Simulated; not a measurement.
# Quasiparticle gap of WS2 (layered bulk) (P6_3/mmc), part 2 of 2

Wanted: the gap of WS2 (layered bulk) (P6_3/mmc) with a many-body correction, and the time that it takes.

PBEsol, then G0W0 on it, plane waves, PAW. Known limits of the many-body steps: finite bands, screening cutoff and k mesh; no spin-orbit coupling in G0W0.

So far. Step 2 (Bands along the symmetry lines): Over mesh and path the gap is 0.661 eV, from k = Γ to k = (0.167, 0.167, 0.000). The least direct gap found is 1.922 eV, at k = (0.333, 0.333, 0.000).

In doubt: masses and optical values from hybrid runs of this build are listed as unsure (in some of the runs), which bears on the screening that GW takes from such a start.

## 3. G0W0 on the 9×9×2 mesh

G0W0 replaces the xc potential by a self-energy built once from the orbitals of the start. Levels are corrected in the window of bands that the input names, at points of the mesh.

This step: G0W0 on PBEsol, plane waves, PAW; PAW set soft_1.

Contents of input.yaml:

```yaml
crystal:
  lattice:
    - [3.1149875803, 0.0, 0.0]
    - [-1.5574937902, 2.697658377, 0.0]
    - [0.0, 0.0, 11.7767699793]
  atoms:
    - { symbol: W, position: [0.3333333333, 0.6666666667, 0.25] }
    - { symbol: S, position: [0.6666666667, 0.3333333333, 0.3835053407] }
    - { symbol: S, position: [0.6666666667, 0.3333333333, 0.1164946593] }
    - { symbol: W, position: [0.6666666667, 0.3333333333, 0.75] }
    - { symbol: S, position: [0.3333333333, 0.6666666667, 0.8835053407] }
    - { symbol: S, position: [0.3333333333, 0.6666666667, 0.6164946593] }
kpoints:
  mp_grid: { grid: [9, 9, 2] }
hamiltonian:
  xc: pbesol
  pseudopotentials: { kind: paw, paw: { folder: soft_1 }, xc_functional: pbe }
scf:
  occupations: { method: fixed }
gw:
  n_empty_bands: 412
  ecut_chi: 150.0
  qp_bands: [v2, c2]
  qp_kpoints: band_edges
  screening: { model: contour_deformation }
```

The run is started by

```console
$ dft run input.yaml --threads 3 --pin off --max-ram 92160MiB --backend cuda --events-out ev --progress --plain --runs-dir out --devices 1 --max-vram 13GiB
```

Numbers of over 12 decimals in the logs are rounded to 6 here.

Output:

```text
GPUs: using 1 of 1 available (devices: 1).
[...]
GPU FFT provider: cuFFT
GPU libraries: cuBLAS 13.8.2, cuFFT 12.4.0, cuSOLVER 12.3.4
Crystal: 6 atoms, lattice volume = 98.962 Å³
Basis set: ecut = 420 eV, 1923 PW (Γ)
Bands: 32, of which v1, the nominal top of the filled ones, is band 26 counted from 1 (25 counted from 0)
Symmetry: 24 space group operations
[...]
k-points: 24 of 162
[...]
GPU buffer pool allocated for 46080 grid points (all kernels)
[...]
SCF iter   1: F=—  HF=-24061.088062 eV  |F-HF|=—  |Δ(HF+E_count)|=         —  Δρ=4.27e-2  dr2=3.55e0  ethr=3.10e-3  ⟨swp⟩=5.0  Hψ=3674  notcnv=0  defer=32
[...]
SCF iter   8: F=-24060.088632 eV  HF=-24060.088632 eV  |F-HF|=7.20e-9  |Δ(HF+E_count)|=   1.90e-6  Δρ=5.82e-6  dr2=5.23e-8  ethr=1.92e-10  ⟨swp⟩=6.8  Hψ=4119  notcnv=0
SCF 1 converged in 8 iterations: F = -24060.088632 eV  dr2 = 5.23e-8
[...]
NSCF: frozen V_eff on 24 k-points, pencils in batches of 32, up to order 128
the band table was solved once the SCF had ended and its energy, with any forces and stress, was formed, with the checks that follow a solve (3198 applications of the Hamiltonian). They found nothing against the state; the energy, forces and stress were not computed again (output.eigenvalues in the input reference)
[...]
NSCF: frozen V_eff on 24 k-points
G₀W₀ screening: q 1/24
[... further progress lines ...]
[...]
SCF converged after 8 iterations
Free energy (F): -24060.088632 eV
[...]
Internal energy: -24060.088632 eV  (E = F + TS)
E sigma→0 (E₀):  -24060.088632 eV
Fermi energy:    12.978758 eV
[...]
--- Band table (eV; the first three rows and the last of 24) ---
  k-point 0: bands = [... 22 lower, 10.6946, 11.3821, 11.7139, 12.9788, 15.1832, 15.1832, 15.2008, 15.2008, ... 2 higher]
  k-point 1: bands = [... 22 lower, 10.6438, 10.6438, 12.6680, 12.6680, 15.1732, 15.1732, 15.1732, 15.1732, ... 2 higher]
  k-point 2: bands = [... 22 lower, 10.6424, 11.4298, 11.7668, 12.4620, 14.8887, 14.9651, 15.0518, 15.1842, ... 2 higher]
  k-point 23: bands = [... 22 lower, 9.6195, 9.6195, 12.1127, 12.1127, 14.2429, 14.2429, 15.2483, 15.2483, ... 2 higher]
--- G₀W₀: contour deformation, 8 samples at zero and on the imaginary axis and 2 off it, 162 q-points, 412 empty bands' worth ---
  eigenvalues of the whole cell's RPA ε∞ on this k-mesh (on a slab, of 1 + 4πα/V) = 7.8085, 14.1479, 14.1479; static W/v taken at q = 0 is 0.085312
  bands read: the sum over 438 bands ends inside a degenerate multiplet in 2 slots, whose members it reads at an even weight; the widest, k=1: bands 437 to 440 (counted from 1) at 2/4 each
  gw.qp_kpoints: band_edges: 14 of 24 stored k-points solved, in 1 pass; an edge of the gap read off the rows below is read off those points alone
    valence top: of the k-points left out ik 11 came nearest to being solved in a further pass, in band 25 (counted from 1, as in the quasiparticle table): it holds the edge there only if its correction is more favourable than any solved in that band by at least 1.232 eV; those differ by 0.344 eV
    conduction bottom: of the k-points left out ik 19 came nearest to being solved in a further pass, in band 28 (counted from 1, as in the quasiparticle table): it holds the edge there only if its correction is more favourable than any solved in that band by at least 0.568 eV; those differ by 0.148 eV
    ik  band        ε_KS         Σx   Σc(E_QP)       V_xc       Z   E_QP_lin       E_QP  E_QP is
     0    25     11.7139   -18.8633     1.7757   -16.5993  0.7643    11.2225    11.2255  root
     0    26     12.9788   -19.5016     0.2816   -19.0507  0.7634    12.8093    12.8095  root
     0    27     15.1832   -13.9204    -4.1168   -18.2483  0.7521    15.3950    15.3943  root
     0    28     15.1832   -13.9204    -4.1168   -18.2483  0.7521    15.3950    15.3943  root
     1    25     12.6680   -19.2984     0.6167   -18.4571  0.7640    12.4429    12.4433  root
     1    26     12.6680   -19.2984     0.6167   -18.4571  0.7640    12.4429    12.4433  root
     1    27     15.1732   -13.7851    -4.3176   -18.4029  0.7621    15.4748    15.4735  root
     1    28     15.1732   -13.7851    -4.3176   -18.4029  0.7621    15.4748    15.4735  root
     2    25     11.7668   -18.9366     1.7679   -16.6830  0.7642    11.2781    11.2811  root
     2    26     12.4620   -19.2472     0.5389   -18.5239  0.7628    12.2773    12.2776  root
     2    27     14.8887   -13.8187    -4.1824   -18.2209  0.7572    15.1092    15.1084  root
     2    28     14.9651   -13.9315    -4.0668   -18.2189  0.7557    15.1864    15.1857  root
     3    25     12.3283   -19.2631     0.7790   -18.2539  0.7627    12.0977    12.0981  root
     3    26     12.3283   -19.2631     0.7790   -18.2539  0.7627    12.0977    12.0981  root
     3    27     15.0022   -13.8192    -4.2645   -18.3359  0.7593    15.2553    15.2544  root
     3    28     15.0022   -13.8192    -4.2645   -18.3359  0.7593    15.2553    15.2544  root
     4    25     11.2469   -18.9689     1.1369   -17.6503  0.7547    11.0648    11.0653  root
     4    26     11.4074   -19.1215     1.1008   -17.8251  0.7563    11.2114    11.2119  root
     4    27     14.1530   -13.4492    -4.0035   -17.6869  0.7689    14.3878    14.3872  root
     4    28     14.6626   -14.2954    -4.1028   -18.6589  0.7594    14.9242    14.9233  root
     6    25     10.7949   -19.7056     1.8703   -17.4621  0.7574    10.4197    10.4217  root
     6    26     11.0368   -19.0170     1.3430   -17.4664  0.7548    10.8286    10.8292  root
     6    27     14.4376   -13.8435    -4.2530   -18.3786  0.7653    14.7208    14.7197  root
     6    28     14.7574   -15.3183    -4.4252   -20.0814  0.7561    15.0971    15.0953  root
    10    25     11.5370   -19.0559     1.8550   -16.7187  0.7614    11.0518    11.0548  root
    10    26     11.7062   -19.1712     0.9201   -18.0554  0.7585    11.5101    11.5105  root
    10    27     14.1220   -13.4423    -3.8636   -17.5185  0.7684    14.3352    14.3347  root
    10    28     14.7678   -13.9821    -4.1877   -18.4294  0.7601    15.0283    15.0274  root
    12    25     11.1458   -19.5180     1.3002   -17.9989  0.7545    10.9261    10.9269  root
    12    26     11.2393   -19.5575     1.2318   -18.1345  0.7545    11.0475    11.0480  root
    12    27     13.7658   -13.3599    -3.8213   -17.4218  0.7732    14.0070    14.0064  root
    12    28     14.8117   -14.3434    -4.3751   -19.0231  0.7588    15.1178    15.1164  root
    13    25     11.2149   -19.5454     1.2763   -18.0575  0.7547    11.0026    11.0032  root
    13    26     11.2149   -19.5454     1.2763   -18.0575  0.7547    11.0026    11.0032  root
    13    27     14.2542   -13.8065    -4.0354   -18.1106  0.7688    14.5237    14.5229  root
    13    28     14.2542   -13.8065    -4.0354   -18.1106  0.7688    14.5237    14.5229  root
    18    25     11.3237   -19.2177     1.0983   -17.9289  0.7565    11.1328    11.1332  root
    18    26     11.4140   -19.3622     1.1172   -18.0338  0.7581    11.2023    11.2028  root
    18    27     13.8903   -13.5407    -3.8407   -17.6325  0.7737    14.1421    14.1414  root
    18    28     14.9857   -12.6725    -4.5390   -17.5711  0.7737    15.3471    15.3453  root
[...]
21    25     11.7554   -18.7847     0.7505   -17.8580  0.7638    11.5788    11.5791  root
    21    26     11.7554   -18.7847     0.7505   -17.8580  0.7638    11.5788    11.5791  root
    21    27     14.6826   -15.3004    -4.1612   -19.7585  0.7606    14.9807    14.9795  root
    21    28     14.6826   -15.3004    -4.1612   -19.7585  0.7606    14.9807    14.9795  root
    22    25     11.9701   -18.4494     0.5039   -17.7913  0.7665    11.8156    11.8159  root
    22    26     12.3210   -19.1234     0.3443   -18.6420  0.7663    12.1837    12.1839  root
    22    27     14.2426   -15.8554    -3.9477   -20.1272  0.7652    14.5679    14.5667  root
    22    28     14.2426   -15.8554    -3.9477   -20.1272  0.7652    14.5679    14.5667  root
    23    25     12.1127   -18.6383     0.4146   -18.0790  0.7668    11.9679    11.9681  root
    23    26     12.1127   -18.6383     0.4146   -18.0790  0.7668    11.9679    11.9681  root
    23    27     14.2429   -15.8637    -3.9480   -20.1359  0.7652    14.5682    14.5671  root
    23    28     14.2429   -15.8637    -3.9480   -20.1359  0.7652    14.5682    14.5671  root
```

Elapsed: 99 s, on 1 × NVIDIA H100 80GB HBM3 (shared by 6 runs) with 3 threads of AMD EPYC 7R13 (Zen 3), shared host; peak memory 2.3 GiB; 2.9 min of CPU time.

This step gave:

* bands summed: 438
* RPA ε∞ on this mesh (eigenvalues): 7.809, 14.15, 14.15
* plane waves in the screening matrix: 413
* q-points in the mesh: 162
* G0W0 gap over the corrected points: 1.197 eV
* k of the valence top: 0, 0, 0
* k of the conduction bottom: 0.1111, 0.2222, 0
* starting gap on the mesh: 0.7871 eV
* Z at the valence top: 0.7634
* Z at the conduction bottom: 0.7732
* least direct G0W0 gap over the corrected points: 2.383 eV

Over 14 of 24 irreducible mesh points the G0W0 gap is 1.197 eV, from k = Γ to k = (0.111, 0.222, 0.000). The PBEsol gap of this run on the mesh is 0.787 eV. The two states that bound the G0W0 gap lie that far apart at the start, so the correction of the gap is 1.197 − 0.787 = +0.410 eV. The start of this run differs from the step before in mesh (12×12×2 and 9×9×2).

Labels follow the order of the start: v1 is the top filled band, c1 the lowest empty one; levels that stay degenerate share a row, the window can cut a multiplet, doubted levels are not marked in this list, bands outside the window were not corrected, and the list may be a part of the corrected levels. The levels before and after the correction (eV, zero at the valence-band top of each column):

```tsv
	conduction bottom	valence top
Kohn-Sham	0.79	0.00
G0W0	1.20	0.00
```

```tsv
	level	occupation	energy (eV)
Kohn-Sham	Γ v2	2	-1.265
Kohn-Sham	Γ v1	2	0.000
Kohn-Sham	Γ c1-c2	0	2.204
Kohn-Sham	(0.111 0.222 0) v2	2	-1.833
Kohn-Sham	(0.111 0.222 0) v1	2	-1.740
Kohn-Sham	(0.111 0.222 0) c1	0	0.787
Kohn-Sham	(0.111 0.222 0) c2	0	1.833
G0W0	Γ v2	2	-1.584
G0W0	Γ v1	2	0.000
G0W0	Γ c1-c2	0	2.585
G0W0	(0.111 0.222 0) v2	2	-1.883
G0W0	(0.111 0.222 0) v1	2	-1.761
G0W0	(0.111 0.222 0) c1	0	1.197
G0W0	(0.111 0.222 0) c2	0	2.307
```

The parts of the quasiparticle energy for the two states that bound the G0W0 gap, in eV on the run's own scale (QP = start + Σx + Σc − Vxc, with Σc at the quasiparticle energy):

```tsv
edge	k	band	start	Σx	Σc	Vxc	Z	QP
valence top	Γ	26	12.979	−19.502	0.282	−19.051	0.763	12.809
conduction bottom	(0.111, 0.222, 0.000)	27	13.766	−13.360	−3.821	−17.422	0.773	14.006
```

## 4. Spin-orbit coupling

This run has two-component orbitals with spin-orbit coupling.

This step: DFT, PBEsol with spin-orbit coupling, plane waves, PAW; PAW set soft_1.

input.yaml: that of step 3 with these lines changed.

```diff
@@ -13,13 +13,23 @@
 kpoints:
-  mp_grid: { grid: [9, 9, 2] }
+  mp_grid: { grid: [12, 12, 2] }
+  band_path:
+    path:
+      - [0.0, 0.0, 0.0]
+      - [0.5, 0.0, 0.0]
+      - [0.33333333, 0.33333333, 0.0]
+      - [0.0, 0.0, 0.5]
+      - [0.5, 0.0, 0.5]
+      - [0.33333333, 0.33333333, 0.5]
+      - [0.1666666667, 0.1666666667, 0.0]
+    npoints: 1
 hamiltonian:
   xc: pbesol
-  pseudopotentials: { kind: paw, paw: { folder: soft_1 }, xc_functional: pbe }
+  pseudopotentials: { kind: paw_fr, paw: { folder: soft_1 }, xc_functional: pbe }
 scf:
-  occupations: { method: fixed }
-gw:
-  n_empty_bands: 412
-  ecut_chi: 150.0
-  qp_bands: [v2, c2]
-  qp_kpoints: band_edges
-  screening: { model: contour_deformation }
+  occupations: { method: fermi_dirac, width: 0.02 }
+  n_extra_bands: 12
+magnetization:
+  noncollinear: true
+  spin_orbit: true
+output:
+  eigenvalues: true
```

Output:

```text
[...]
GPUs: using 1 of 1 available (devices: 1).
[...]
non-collinear run that drives no moment, with spin-orbit: no starting moment large enough to seed its density (crystal.atoms[].spin), no starting occupations that ask for one, no magnetisation constraint and no magnetic field, so the semilocal B_xc is pinned to zero
[...]
GPU FFT provider: cuFFT
GPU libraries: cuBLAS 13.8.2, cuFFT 12.4.0, cuSOLVER 12.3.4
Crystal: 6 atoms, lattice volume = 98.962 Å³
Basis set: ecut = 420 eV, 1923 PW (Γ)
Bands: 64, of which v1, the nominal top of the filled ones, is band 52 counted from 1 (51 counted from 0)
Symmetry: 24 space group operations + 24 with time reversal
[...]
k-points: 38 of 288
Projection manifold: j_resolved (fully-relativistic pseudo-atomic orbitals)
[...]
GPU buffer pool allocated for 46080 grid points (all kernels)
[...]
SCF iter   1: F=—  HF=-24109.377836 eV  |F-HF|=—  |Δ(HF+E_count)|=         —  Δρ=4.32e-2  dr2=3.47e0  dr2_m=0.00e0 (ungated)  ethr=3.10e-3  |M|=0.00e0 ∫|m|=0.00e0 μB  |m|>n=0.0e0 m-floor=0.0e0 τ_xc=0.0e0  β_m=0.30  ⟨swp⟩=7.8  Hψ=6714  notcnv=0
[...]
spin=Noncollinear: Resta preconditioning applied to the charge; magnetization (m_x, m_y, m_z) channels mix plain (no charge-response kernel on spin).
SCF iter   2: F=—  HF=-24108.881236 eV  |F-HF|=—  |Δ(HF+E_count)|=   4.97e-1  Δρ=3.23e-2  dr2=1.88e0  dr2_m=0.00e0 (ungated)  ethr=3.10e-3  |M|=0.00e0 ∫|m|=0.00e0 μB  |m|>n=0.0e0 m-floor=0.0e0 τ_xc=0.0e0  β_m=0.65  ⟨swp⟩=1.0  Hψ=1409  notcnv=0  defer=34
[...]
SCF iter   9: F=-24108.362961 eV  HF=-24108.362961 eV  |F-HF|=1.27e-10  |Δ(HF+E_count)|=   1.24e-7  Δρ=1.49e-6  dr2=3.01e-9  dr2_m=0.00e0 (ungated)  ethr=1.74e-10  |M|=0.00e0 ∫|m|=0.00e0 μB  |m|>n=0.0e0 m-floor=0.0e0 τ_xc=0.0e0  ⟨swp⟩=1.0  Hψ=3158  notcnv=0
SCF 1 converged in 9 iterations: F = -24108.362961 eV  dr2 = 3.01e-9
[...]
SCF converged after 9 iterations
Magnetization: |M| = 0.0000 μB,  M = (+0.0000, +0.0000, +0.0000) μB
Absolute magnetization: 0.0000 μB (∫|m|)
  site 0: m = (+0.0000, +0.0000, +0.0000) μB, |m| = 0.0000 μB  (R = 0.99 Å)
  site 1: m = (+0.0000, +0.0000, +0.0000) μB, |m| = 0.0000 μB  (R = 0.99 Å)
  site 2: m = (+0.0000, +0.0000, +0.0000) μB, |m| = 0.0000 μB  (R = 0.99 Å)
  site 3: m = (+0.0000, +0.0000, +0.0000) μB, |m| = 0.0000 μB  (R = 0.99 Å)
  site 4: m = (+0.0000, +0.0000, +0.0000) μB, |m| = 0.0000 μB  (R = 0.99 Å)
  site 5: m = (+0.0000, +0.0000, +0.0000) μB, |m| = 0.0000 μB  (R = 0.99 Å)
Free energy (F): -24108.362961 eV
[...]
Internal energy: -24108.362961 eV  (E = F + TS)
E sigma→0 (E₀):  -24108.362961 eV
Fermi energy:    13.294067 eV
[...]
--- Band table (eV; the first three rows and the last of 38) ---
  k-point 0: bands = [... 48 lower, 11.7031, 11.7031, 12.9998, 12.9998, 15.0545, 15.0545, 15.1193, 15.1193, ... 8 higher]
  k-point 1: bands = [... 48 lower, 12.6849, 12.6849, 12.6849, 12.6849, 15.1146, 15.1146, 15.1146, 15.1146, ... 8 higher]
  k-point 2: bands = [... 48 lower, 11.7870, 11.7870, 12.6985, 12.6985, 14.9718, 14.9718, 14.9835, 14.9835, ... 8 higher]
  k-point 37: bands = [... 48 lower, 11.9230, 11.9230, 12.3139, 12.3139, 14.1883, 14.1883, 14.2369, 14.2369, ... 8 higher]
```

The job ended after 15 s (1 × NVIDIA H100 80GB HBM3 (shared by 6 runs) with 3 threads; peak memory 0.93 GiB).

This step gave:

```yaml
gap: 0.6244 eV
valence_top_at: Γ
conduction_bottom_at: k = (0.167, 0.167, 0.000)
least_direct_gap: 1.710 eV
```

Over mesh and listed points the gap is 0.624 eV, from k = Γ to k = (0.167, 0.167, 0.000). The least direct gap found is 1.710 eV, at k = (0.333, 0.333, 0.000). PBEsol+SOC against PBEsol: 0.624 − 0.661 = −0.037 eV, with the same mesh, set of files (read in its fully relativistic form for the spin-orbit run) and cutoff, and both edges at the same k points. The spin-orbit run sees mesh and listed points alone, so its gap is an upper bound: the coupling can move an edge off these points, and the change over the zone, its sign included where it is small, is not known.

## 5. Side by side

Each gap is the least one over the points named; times are wall times on shared hosts, not benchmarks. A G0W0 time includes the run's own self-consistent start. Runs with listed points see these and the mesh alone, so an edge that moves elsewhere is missed. Rows marked * are further runs, not shown as steps, whose inputs differ from the G0W0 step on the same start in the columns given; solver thresholds can differ too.

```tsv
level	mesh	files, cutoff	bands summed, screening	points	gap (eV)	valence top	conduction bottom	least direct gap (eV)	time
PBEsol	12×12×2	soft_1 PAW, 420 eV	-	mesh and path	0.661	Γ	(0.167, 0.167, 0.000)	1.922	7.8 s
PBEsol+SOC	12×12×2	soft_1 PAW, 420 eV	-	mesh and listed points	0.624	Γ	(0.167, 0.167, 0.000)	1.710	15 s
G0W0@PBEsol*	9×9×2	soft_1 PAW, 420 eV	130, 60 eV	14 of 24 irreducible mesh points	1.095	Γ	(0.111, 0.222, 0.000)	2.401	29 s
G0W0@PBEsol	9×9×2	soft_1 PAW, 420 eV	438, 150 eV	14 of 24 irreducible mesh points	1.197	Γ	(0.111, 0.222, 0.000)	2.383	99 s
```

## 6. Summary of results

```
PBEsol gap over mesh and path                         : 0.661 eV, from k = Γ to k = (0.167, 0.167, 0.000)
G0W0@PBEsol gap over 14 of 24 irreducible mesh points : 1.197 eV, from k = Γ to k = (0.111, 0.222, 0.000)
PBEsol+SOC gap over mesh and listed points            : 0.624 eV
GW settings                                           : 9×9×2 mesh, 412 empty bands, screening to 150 eV, PAW set soft_1 files
known limits                                          : finite bands, screening cutoff and k mesh; no spin-orbit coupling in G0W0
```

In words: Over 14 of 24 irreducible mesh points the G0W0 gap is 1.197 eV, from k = Γ to k = (0.111, 0.222, 0.000). The PBEsol gap of this run on the mesh is 0.787 eV. The two states that bound the G0W0 gap lie that far apart at the start, so the correction of the gap is 1.197 − 0.787 = +0.410 eV. The valence state moves by 12.809 − 12.979 = −0.170 eV and the conduction state by 14.006 − 13.766 = +0.240 eV, on the run's own scale; with 130 bands the edge states move by +0.395 and +0.704 eV, so the split between the edges depends on the bands and cutoff. Over mesh and path, PBEsol puts the conduction bottom at k = (0.167, 0.167, 0.000), where no G0W0 correction was computed. The G0W0 gap over the whole zone is therefore not known from this run; at its settings it can only be equal to or under the 1.197 eV found, and no correction is carried over from another point. For the start itself the gap is 0.661 eV over mesh and path and 0.787 eV on the mesh of the G0W0 run, in runs that differ in mesh (12×12×2 and 9×9×2). From 130 bands and 60 eV to 438 bands and 150 eV the gap moves by 1.197 − 1.095 = +0.102 eV; bands and screening cutoff rise together, so their parts are not told apart. Two runs can't test a law of convergence, so the limit is not known. G0W0 on other starts in this series, not shown as steps and not all at these settings: 1.341 eV on HSE06 (9×9×2, soft_1 PAW, 217 bands, 90 eV). PBEsol+SOC against PBEsol: 0.624 − 0.661 = −0.037 eV, with the same mesh, set of files (read in its fully relativistic form for the spin-orbit run) and cutoff, and both edges at the same k points. The spin-orbit run sees mesh and listed points alone, so its gap is an upper bound: the coupling can move an edge off these points, and the change over the zone, its sign included where it is small, is not known. What spin-orbit coupling does to the G0W0 levels was not computed, so no sum with the G0W0 gap is formed. The G0W0 runs are scalar-relativistic. No pair of G0W0 runs that differ in the mesh alone is shown (9×9×2 is a supercell whose nearest images lie 24 Å apart), so the error from the mesh is not known here. G0W0 is shown with one set of atomic data (soft_1 PAW), so the error from the files is not known here.

[Paths, hosts, dates, memory and timing lines, banners, echoed tables and standing remarks are left out of the program output.]

[Logs are printed without paths, hosts, clocks, repeated set-up lines and the standing remarks that a program may print on its own settings, such as how far it seeks lower states.]

[Runs of the session that timed out or met a known fault of the program may be left out.]

[Cells called generated may have been cut or substituted from an entry of the Crystallography Open Database or the Materials Project.]

[Hosts, paths, dates, database ids (printed as entryN), source tags and the programs' standing remarks are cut or masked in the printed files.]

[Where an RPA ε∞ is given, it is that of the G0W0 mesh and is not shown converged in it. Names of k-points follow the symmetry that the program found, which can be lower than the space group named. Band edges on a path are those of the sampled points; other points can move an edge, and change direct to indirect where valleys lie close.]

[Hybrid gaps are those of their k-mesh and are not shown converged in it.]
